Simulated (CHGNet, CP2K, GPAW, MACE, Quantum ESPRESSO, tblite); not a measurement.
# Predicting plane-wave site energies from CHGNet r2SCAN: Ga in place of Al in bare Al-Cu alloy nanowire along [110] (26 atoms)

The cell holds 26 atoms: 13 Cu and 13 Al. Cell: a = 17.100 Å, b = 14.728 Å, c = 5.162 Å, α = 90.0°, β = 90.0°, γ = 90.0°. It derives from Al (fcc). Hexagon section of size parameter 4.53 Å cut from fcc Al (a = 4.05 Å) along [110], 2 periods, 9 Å of vacuum, 13 atoms Cu at random; minimised with a classical potential (one cell length free). Then the atoms were relaxed with MACE MPA-0 medium in the fixed cell. Vacuum lies along a and b. The structure repeats along c.

Calculated with Quantum ESPRESSO 7.5: PBE; plane waves, SSSP efficiency, 60/480 Ry; k-points Γ. The cheaper level is CHGNet r2SCAN, trained on r2SCAN plane-wave data, no dispersion term. Each row is one cell with Ga in place of Al, relaxed with MACE MPA-0 medium; both levels solve the same cells, and energies are counted from site Al9 at each level.

```
energy from CHGNet r2SCAN (eV)  energy from plane waves (eV)  site
                         0.000                             0   Al9
                         0.079                       -0.1635  Al20
                         0.164                             ?     ?
                         0.376                       0.02134  Al17
                         0.447                        0.2520   Al8
```

**Question.** Fit a straight line to the rows given and interpolate to the withheld row.

**Working.**

Take u as the energy from CHGNet r2SCAN and v as that from plane waves.

| u (eV) | v (eV) |
| --- | --- |
| 0 | 0 |
| 0.0794380 | -0.163471 |
| 0.375626 | 0.0213450 |
| 0.446991 | 0.251996 |

With n = 4: mean u = 0.225514, mean v = 0.0274675, Σ(u − ū)² = 0.14378, Σ(u − ū)(v − v̄) = 0.082895. Slope b = 0.082895 / 0.14378 = 0.57654; intercept a = v̄ − b ū = -0.10255.

At the withheld site u = 0.1641, and v = a + b u.

Prediction at 0.164: -0.007961 eV. The run gave -0.04805 eV, so the fit is high by 0.040 eV (83 % of the value).

The slope of 0.58 says that CHGNet r2SCAN stretches the spread of the sites. Taken as it stands, without the line, its value misses the withheld site by 0.21 eV. Among the rows given, the largest miss of the fit is at 0.079, by 0.11 eV (26 % of the range of the table).

Limits: Few sites, one cell. The geometries are those of MACE MPA-0 medium, not of DFT.

Measured cost of this study's runs, whether or not they are used above (26 atoms), on shared hosts:

| program | run | level | formula | k-mesh | basis | hardware | runs | wall time |
| --- | --- | --- | --- | --- | --- | --- | --- | --- |
| Quantum ESPRESSO's pw.x | SCF | PBE | AlCu | 1×1×1 | – | 4 MPI ranks of Arm Neoverse V1 | 1 | 3.1 min |
| Quantum ESPRESSO's pw.x | SCF | PBE | Al12GaCu13 | 1×1×1 | – | 4 MPI ranks of Arm Neoverse V1 | 5 | 4.4 to 5.8 min each |

[Logs are printed without paths, hosts, clocks, repeated set-up lines and the standing remarks that a program may print on its own settings, such as how far it seeks lower states.]

[Hosts, paths, dates, database ids (printed as entryN), source tags and the programs' standing remarks are cut or masked in the printed files.]
